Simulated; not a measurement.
# LiH (001) on SrIrO3(001): work function and capacitance, part 3 of 3

How does LiH (001) on SrIrO3(001) act as a gate dielectric or work-function layer?

Plane-wave DFT, LDA, built-in PAW (the session's first sound run).

So far, work function, upper face (eV): step 2 (the bare metal) 5.35; step 3 (19 atoms, units 1) 4.48; step 8 (23 atoms, units 2) 3.56; step 13 (27 atoms, units 3) 3.80.

## Step 16: Field on, atoms free, 27 atoms, units 3, field 0.1 V/Å

Contents of input.yaml:

```yaml
crystal:
  lattice:
    - [4.0800000039, 0.0, 0.0]
    - [0.0, 4.0800000039, 0.0]
    - [0.0, 0.0, 33.7024718662]
  atoms:
    - { symbol: Sr, position: [0.0, 0.0, 0.2670427272] }
    - { symbol: O, position: [0.5, 0.5, 0.2670427272] }
    - { symbol: Ir, position: [0.5, 0.5, 0.3241451967] }
    - { symbol: O, position: [0.0, 0.5, 0.3241451967] }
    - { symbol: O, position: [0.5, 0.0, 0.3241451967] }
    - { symbol: Sr, position: [0.0, 0.0, 0.381880119] }
    - { symbol: O, position: [0.5, 0.5, 0.3805080937] }
    - { symbol: Ir, position: [0.5, 0.5, 0.4362500533] }
[... 15 atom lines left out ...]
    - { symbol: Li, position: [0.5, 0.0, 0.7180346868] }
    - { symbol: Li, position: [0.0, 0.5, 0.7180346868] }
    - { symbol: H, position: [0.5, 0.5, 0.7196469841] }
    - { symbol: H, position: [0.0, 0.0, 0.7197236159] }
kpoints:
  mp_grid: { grid: [8, 8, 1] }
hamiltonian:
  xc: lda
scf:
  occupations: { method: fermi_dirac, width: 0.1 }
  convergence: { dr2_threshold: 1.0e-10 }
efield:
  axis: 3
  dipole_correction: true
  ramp_position: 0.97
  ramp_width: 0.06
  amplitude: 0.1
relax:
  f_tol: 0.001
  max_steps: 60
  constraints: [{ sites: [0, 1, 2, 3, 4] }]
output:
  write_potential: true
  write_density: true
  volumetric_format: npy
```

Started as:

```console
$ dft run input.yaml --threads 4 --pin off --max-ram 12288MiB --backend cpu --events-out ev --progress --plain --runs-dir out
```

It took 3.3 min on 4 threads of Arm Neoverse V1, shared host; peak memory 1.8 GiB; 13 min of CPU time.

The relaxation took 5 steps and lowered the energy by 3.5e-4 eV; the largest force on the free atoms ends at 4.4e-4 eV/Å.

The dipole is -0.00866 e·Å.

## Step 17: Field on, atoms free, 27 atoms, units 3, field -0.1 V/Å

input.yaml, as its differences from that of step 16:

```diff
@@ -45,3 +45,3 @@
   ramp_width: 0.06
-  amplitude: 0.1
+  amplitude: -0.1
 relax:
```

The job ended after 4.1 min (4 threads; peak memory 1.8 GiB).

The relaxation took 7 steps and lowered the energy by 3.9e-4 eV; the largest force on the free atoms ends at 2.4e-4 eV/Å.

The dipole is -0.363 e·Å.

## Step 18: Film on the metal, relaxed, 35 atoms, units 5

System of this step: 5 units of LiH (001) on SrIrO3(001). The cell holds 35 atoms: 3 Sr, 9 O, 3 Ir, 10 Li and 10 H. Its edges and angles: a = 4.080 Å, b = 4.080 Å, c = 37.782 Å, α = 90.0°, β = 90.0°, γ = 90.0°. Regions: metal, 15 atoms (3 Sr, 9 O and 3 Ir); film, 20 atoms (10 Li and 10 H). Vacuum lies along c.

Contents of input.yaml:

```yaml
crystal:
  lattice:
    - [4.0800000039, 0.0, 0.0]
    - [0.0, 4.0800000039, 0.0]
    - [0.0, 0.0, 37.7824718662]
  atoms:
    - { symbol: Sr, position: [0.0, 0.0, 0.2382056958] }
    - { symbol: O, position: [0.5, 0.5, 0.2382056958] }
    - { symbol: Ir, position: [0.5, 0.5, 0.2891418648] }
    - { symbol: O, position: [0.0, 0.5, 0.2891418648] }
    - { symbol: O, position: [0.5, 0.0, 0.2891418648] }
    - { symbol: Sr, position: [0.0, 0.0, 0.3400780339] }
    - { symbol: O, position: [0.5, 0.5, 0.3400780339] }
    - { symbol: Ir, position: [0.5, 0.5, 0.3910142029] }
[... 23 atom lines left out ...]
    - { symbol: Li, position: [0.5, 0.0, 0.7617943042] }
    - { symbol: Li, position: [0.0, 0.5, 0.7617943042] }
    - { symbol: H, position: [0.5, 0.5, 0.7617943042] }
    - { symbol: H, position: [0.0, 0.0, 0.7617943042] }
kpoints:
  mp_grid: { grid: [8, 8, 1] }
hamiltonian:
  xc: lda
scf:
  occupations: { method: fermi_dirac, width: 0.1 }
  convergence: { dr2_threshold: 1.0e-09 }
efield:
  axis: 3
  dipole_correction: true
  ramp_position: 0.97
  ramp_width: 0.06
relax:
  f_tol: 0.005
  max_steps: 90
  constraints: [{ sites: [0, 1, 2, 3, 4] }]
output:
  write_potential: true
  write_density: true
  volumetric_format: npy
```

Elapsed: 9.4 min, on 4 threads; peak memory 2.1 GiB; 37 min of CPU time.

Step by step:

| step | energy less that of the first step (eV) | largest force component (eV/Å) |
| --- | --- | --- |
| 1 | 0.0000 | 2.4030 |
| 2 | -0.6221 | 2.2384 |
| 3 | -0.6724 | 5.1394 |
| 4 | -1.0587 | 2.1908 |
| 5 | -1.2081 | 0.1771 |
| 6 | -1.2410 | 0.2407 |
| 7 | -1.2570 | 0.1340 |
| 8 | -1.2589 | 0.0336 |
| 9 | -1.2593 | 0.0229 |
| 10 | -1.2594 | 0.0089 |
| 11 | -1.2594 | 0.0028 |

Forces are held to the 8 operations that the run works with; a distortion that breaks them can't arise in this run.

The atoms that moved most (Å):

| atom | dx | dy | dz | length |
| --- | --- | --- | --- | --- |
| Li33 | 0.000 | 0.000 | -0.708 | 0.708 |
| Li32 | 0.000 | 0.000 | -0.708 | 0.708 |
| H35 | 0.000 | 0.000 | -0.660 | 0.660 |
| H34 | 0.000 | 0.000 | -0.659 | 0.659 |
| H31 | 0.000 | 0.000 | -0.560 | 0.560 |
| H30 | 0.000 | 0.000 | -0.560 | 0.560 |
| Li29 | 0.000 | 0.000 | -0.557 | 0.557 |
| Li28 | 0.000 | 0.000 | -0.549 | 0.549 |

Final coordinates:

```cif
data_structure
_symmetry_space_group_name_H-M 'P 1'
_symmetry_Int_Tables_number 1
_cell_length_a 4.0800
_cell_length_b 4.0800
_cell_length_c 37.7825
_cell_angle_alpha 90.000
_cell_angle_beta 90.000
_cell_angle_gamma 90.000
_cell_volume 628.94
loop_
_atom_site_label
_atom_site_type_symbol
_atom_site_fract_x
_atom_site_fract_y
_atom_site_fract_z
_atom_site_occupancy
Sr1 Sr 0.00000 0.00000 0.23821 1
O2 O 0.50000 0.50000 0.23821 1
Ir3 Ir 0.50000 0.50000 0.28914 1
O4 O 0.00000 0.50000 0.28914 1
O5 O 0.50000 0.00000 0.28914 1
Sr6 Sr 0.00000 0.00000 0.34064 1
O7 O 0.50000 0.50000 0.33942 1
Ir8 Ir 0.50000 0.50000 0.38914 1
O9 O 0.00000 0.50000 0.38602 1
O10 O 0.50000 0.00000 0.38602 1
Sr11 Sr 0.00000 0.00000 0.44331 1
O12 O 0.50000 0.50000 0.43852 1
Ir13 Ir 0.50000 0.50000 0.49215 1
O14 O 0.00000 0.50000 0.48353 1
O15 O 0.50000 0.00000 0.48353 1
Li16 Li 0.50000 0.00000 0.53455 1
Li17 Li 0.00000 0.50000 0.53455 1
H18 H 0.50000 0.50000 0.53499 1
H19 H 0.00000 0.00000 0.54179 1
Li20 Li 0.50000 0.50000 0.59301 1
Li21 Li 0.00000 0.00000 0.58896 1
H22 H 0.50000 0.00000 0.59000 1
H23 H 0.00000 0.50000 0.59000 1
Li24 Li 0.50000 0.00000 0.64190 1
Li25 Li 0.00000 0.50000 0.64190 1
H26 H 0.50000 0.50000 0.64216 1
H27 H 0.00000 0.00000 0.64202 1
Li28 Li 0.50000 0.50000 0.69328 1
Li29 Li 0.00000 0.00000 0.69305 1
H30 H 0.50000 0.00000 0.69299 1
H31 H 0.00000 0.50000 0.69299 1
Li32 Li 0.50000 0.00000 0.74305 1
Li33 Li 0.00000 0.50000 0.74305 1
H34 H 0.50000 0.50000 0.74435 1
H35 H 0.00000 0.00000 0.74434 1
```

Running mean over 3.849 and then 2.04 Å of the planar mean; the ramp of the sawtooth is left out. The electron's electrostatic potential energy less the Fermi level by z:

z (Å), electron's electrostatic potential energy less the Fermi level (eV) and a bar from the least value:
```
        4       1.72 #########################
        5       1.67 #########################
        6       1.23 ########################
        7      -0.76 ###################
        8      -3.27 ############
        9      -5.73 ######
       10      -7.58 #
       11      -7.88 
       12      -8.02 
       13      -8.06 
       14      -7.81 #
       15      -7.61 #
       16      -7.55 #
       17      -7.42 ##
       18      -6.87 ###
       19      -5.41 #######
       20      -3.40 ############
       21      -1.88 ################
       22      -1.18 #################
       23      -1.19 #################
       24      -1.31 #################
       25      -1.32 #################
       26      -1.31 #################
       27      -1.13 ##################
       28      -0.17 ####################
       29       1.11 #######################
       30       2.42 ###########################
       31       3.48 #############################
       32       3.75 ##############################
       33       3.78 ##############################
       34       3.78 ##############################
```

The relaxation took 11 steps and lowered the energy by 1.3 eV; the largest force on the free atoms ends at 0.0028 eV/Å.

By hand: a sheet of dipoles makes a step −p/(ε₀A) in the electron's potential. With e/ε₀ = 180.95 V·Å, p = -0.1880 e·Å and A = 16.65 Å², that is −180.95 × (-0.1880) / 16.65 = +2.043 eV, and the two vacuum levels of the run differ by +2.043 eV.

The work function is now 3.78 eV, -1.58 eV from the bare metal.

## Step 19: Atoms held, 35 atoms, units 5, field 0.1 V/Å

Contents of input.yaml:

```yaml
crystal:
  lattice:
    - [4.0800000039, 0.0, 0.0]
    - [0.0, 4.0800000039, 0.0]
    - [0.0, 0.0, 37.7824718662]
  atoms:
    - { symbol: Sr, position: [0.0, 0.0, 0.2382056958] }
    - { symbol: O, position: [0.5, 0.5, 0.2382056958] }
    - { symbol: Ir, position: [0.5, 0.5, 0.2891418648] }
    - { symbol: O, position: [0.0, 0.5, 0.2891418648] }
    - { symbol: O, position: [0.5, 0.0, 0.2891418648] }
    - { symbol: Sr, position: [0.0, 0.0, 0.3406359146] }
    - { symbol: O, position: [0.5, 0.5, 0.3394163499] }
    - { symbol: Ir, position: [0.5, 0.5, 0.3891364916] }
[... 23 atom lines left out ...]
    - { symbol: Li, position: [0.5, 0.0, 0.7430529073] }
    - { symbol: Li, position: [0.0, 0.5, 0.7430529073] }
    - { symbol: H, position: [0.5, 0.5, 0.7443475575] }
    - { symbol: H, position: [0.0, 0.0, 0.7443382046] }
kpoints:
  mp_grid: { grid: [8, 8, 1] }
hamiltonian:
  xc: lda
scf:
  occupations: { method: fermi_dirac, width: 0.1 }
  convergence: { dr2_threshold: 1.0e-10 }
efield:
  axis: 3
  dipole_correction: true
  ramp_position: 0.97
  ramp_width: 0.06
  amplitude: 0.1
output:
  write_potential: true
  write_density: true
  volumetric_format: npy
```

Wall time 2.2 min (4 threads); peak memory 2.4 GiB; 8.6 min of CPU time.

The dipole is 0.0154 e·Å.

## Step 20: Single point, 35 atoms, units 5, field -0.1 V/Å

input.yaml, as its differences from that of step 19:

```diff
@@ -53,3 +53,3 @@
   ramp_width: 0.06
-  amplitude: 0.1
+  amplitude: -0.1
 output:
```

The job ended after 2.2 min (4 threads; peak memory 2.4 GiB).

The dipole is -0.381 e·Å.

## Step 21: Relaxing in the field, 35 atoms, units 5, field 0.1 V/Å

input.yaml, as its differences from that of step 20:

```diff
@@ -53,3 +53,7 @@
   ramp_width: 0.06
-  amplitude: -0.1
+  amplitude: 0.1
+relax:
+  f_tol: 0.001
+  max_steps: 60
+  constraints: [{ sites: [0, 1, 2, 3, 4] }]
 output:
```

Elapsed: 4.6 min, on 4 threads; peak memory 2.1 GiB; 18 min of CPU time.

The relaxation took 5 steps and lowered the energy by 5.2e-4 eV; the largest force on the free atoms ends at 6.5e-4 eV/Å.

The dipole is 0.0256 e·Å.

## Step 22: Relaxing in the field, 35 atoms, units 5, field -0.1 V/Å

input.yaml, as its differences from that of step 21:

```diff
@@ -53,3 +53,3 @@
   ramp_width: 0.06
-  amplitude: 0.1
+  amplitude: -0.1
 relax:
```

It took 4.7 min on 4 threads; peak memory 2.1 GiB; 19 min of CPU time.

The relaxation took 5 steps and lowered the energy by 5.9e-4 eV; the largest force on the free atoms ends at 4.2e-4 eV/Å.

The dipole is -0.393 e·Å.

## Step 23: Work function against thickness

This step: plane-wave DFT, LDA, built-in PAW; work function against the film's thickness.

The runs are now put side by side.

The work function, upper face by units of the film:

| units of the film | work function, upper face (eV) |
| --- | --- |
| 0.00 | 5.35 |
| 1.00 | 4.48 |
| 2.00 | 3.56 |
| 3.00 | 3.80 |
| 5.00 | 3.78 |

The dipole along the normal by units of the film:

| units of the film | dipole along the normal (e·Å) |
| --- | --- |
| 0.00 | -0.329 |
| 1.00 | -0.252 |
| 2.00 | -0.168 |
| 3.00 | -0.190 |
| 5.00 | -0.188 |

## Step 24: Varying the input

This step: plane-wave DFT, LDA, built-in PAW.

System of this step: 1 unit of LiH (001) on SrIrO3(001). The cell holds 19 atoms: 3 Sr, 9 O, 3 Ir, 2 Li and 2 H. Cell: a = 4.080 Å, b = 4.080 Å, c = 29.622 Å, α = 90.0°, β = 90.0°, γ = 90.0°. Regions: metal, 15 atoms (3 Sr, 9 O and 3 Ir); film, 4 atoms (2 Li and 2 H). Vacuum lies along c.

A run with a changed input: it repeats the earlier run at 0.1 V/Å, 1 unit with efield.dipole_correction from true to false.

Contents of input.yaml:

```yaml
crystal:
  lattice:
    - [4.0800000039, 0.0, 0.0]
    - [0.0, 4.0800000039, 0.0]
    - [0.0, 0.0, 29.6224718662]
  atoms:
    - { symbol: Sr, position: [0.0, 0.0, 0.303823396] }
    - { symbol: O, position: [0.5, 0.5, 0.303823396] }
    - { symbol: Ir, position: [0.5, 0.5, 0.3687907755] }
    - { symbol: O, position: [0.0, 0.5, 0.3687907755] }
    - { symbol: O, position: [0.5, 0.0, 0.3687907755] }
    - { symbol: Sr, position: [0.0, 0.0, 0.4344930688] }
    - { symbol: O, position: [0.5, 0.5, 0.432893758] }
    - { symbol: Ir, position: [0.5, 0.5, 0.4963525082] }
    - { symbol: O, position: [0.0, 0.5, 0.4924170447] }
    - { symbol: O, position: [0.5, 0.0, 0.4924170447] }
    - { symbol: Sr, position: [0.0, 0.0, 0.5654988354] }
    - { symbol: O, position: [0.5, 0.5, 0.5592901481] }
    - { symbol: Ir, position: [0.5, 0.5, 0.6280233694] }
    - { symbol: O, position: [0.0, 0.5, 0.6172714901] }
    - { symbol: O, position: [0.5, 0.0, 0.6172714901] }
    - { symbol: Li, position: [0.5, 0.0, 0.6818706094] }
    - { symbol: Li, position: [0.0, 0.5, 0.6818706094] }
    - { symbol: H, position: [0.5, 0.5, 0.6823490689] }
    - { symbol: H, position: [0.0, 0.0, 0.6994858014] }
kpoints:
  mp_grid: { grid: [8, 8, 1] }
hamiltonian:
  xc: lda
scf:
  occupations: { method: fermi_dirac, width: 0.1 }
  convergence: { dr2_threshold: 1.0e-10 }
efield:
  axis: 3
  dipole_correction: false
  ramp_position: 0.9513
  ramp_width: 0.0606
  amplitude: 0.1
output:
  write_potential: true
  write_density: true
  volumetric_format: npy
```

It took 40 s on 4 threads; peak memory 1.6 GiB; 2.7 min of CPU time.

| quantity | this run | earlier run | difference |
| --- | --- | --- | --- |
| dipole along the normal (e·Å) | -0.2307 | -0.1074 | -0.12 |

With the dipole correction off, the periodic images add a field of their own to the typed one.

It moves by -0.123 e·Å.

These numbers are not those of the isolated slab.

## Step 25: A changed input

This step: plane-wave DFT, LDA, built-in PAW, but for the change named below.

Another changed input: it repeats the earlier run at 0.1 V/Å, 1 unit with hamiltonian.xc from lda to pbesol, scf.eigensolver.kind to davidson, scf.occupations.method from fermi_dirac to gaussian and scf.occupations.width from 0.1 to 0.15.

input.yaml, as its differences from that of step 24:

```diff
@@ -28,9 +28,10 @@
 hamiltonian:
-  xc: lda
+  xc: pbesol
 scf:
-  occupations: { method: fermi_dirac, width: 0.1 }
+  occupations: { method: gaussian, width: 0.15 }
   convergence: { dr2_threshold: 1.0e-10 }
+  eigensolver: { kind: davidson }
 efield:
   axis: 3
-  dipole_correction: false
+  dipole_correction: true
   ramp_position: 0.9513
```

Wall time 72 s (4 threads); peak memory 1.6 GiB.

Numbers from this step:

| Item | Value |
| --- | --- |
| energy at zero smearing | -51360.0511 eV |
| dipole along the normal | -0.1207 e·Å |

| quantity | this run | earlier run | difference |
| --- | --- | --- | --- |
| dipole along the normal (e·Å) | -0.1207 | -0.1074 | -0.013 |

It moves by -0.0133 e·Å.

## Step 26: Summary of results

| Item | Value |
| --- | --- |
| work function of the strained metal | 5.35 eV |
| work function with 1 unit | 4.48 eV |
| work function with 2 units | 3.56 eV |
| work function with 3 units | 3.80 eV |
| work function with 5 units | 3.78 eV |

The thickest film changes the work function by -1.58 eV, to 3.78 eV; no ε of the film was obtained. The change is set by the first layers and then levels off. A fall is what compression of the metal's electron tail, or electrons passing from film to metal, would give. In some field runs the program warns of electrons in the vacuum, so the response of those films is left out. Film thickness counts from the metal's top layer to the film's top atom, and the fit includes the thinnest film, which has no interior. The metal is strained by 3.3 % against its tabulated lattice to fit the film, and one registry was run. In 6 runs of the series (0.1 V/Å) the program warns that electrons reach the sawtooth's ramp, which makes dipole and work function less sure.

[Logs are printed without paths, hosts, clocks, repeated set-up lines and the standing remarks that a program may print on its own settings, such as how far it seeks lower states.]

[Hosts, paths, dates, database ids (printed as entryN), source tags and the programs' standing remarks are cut or masked in the printed files.]

[Maps of the electrostatic potential energy from the program leave out the sawtooth potential of an applied field or a dipole correction, so their vacuum need not be flat; planar profiles and work functions include it.]
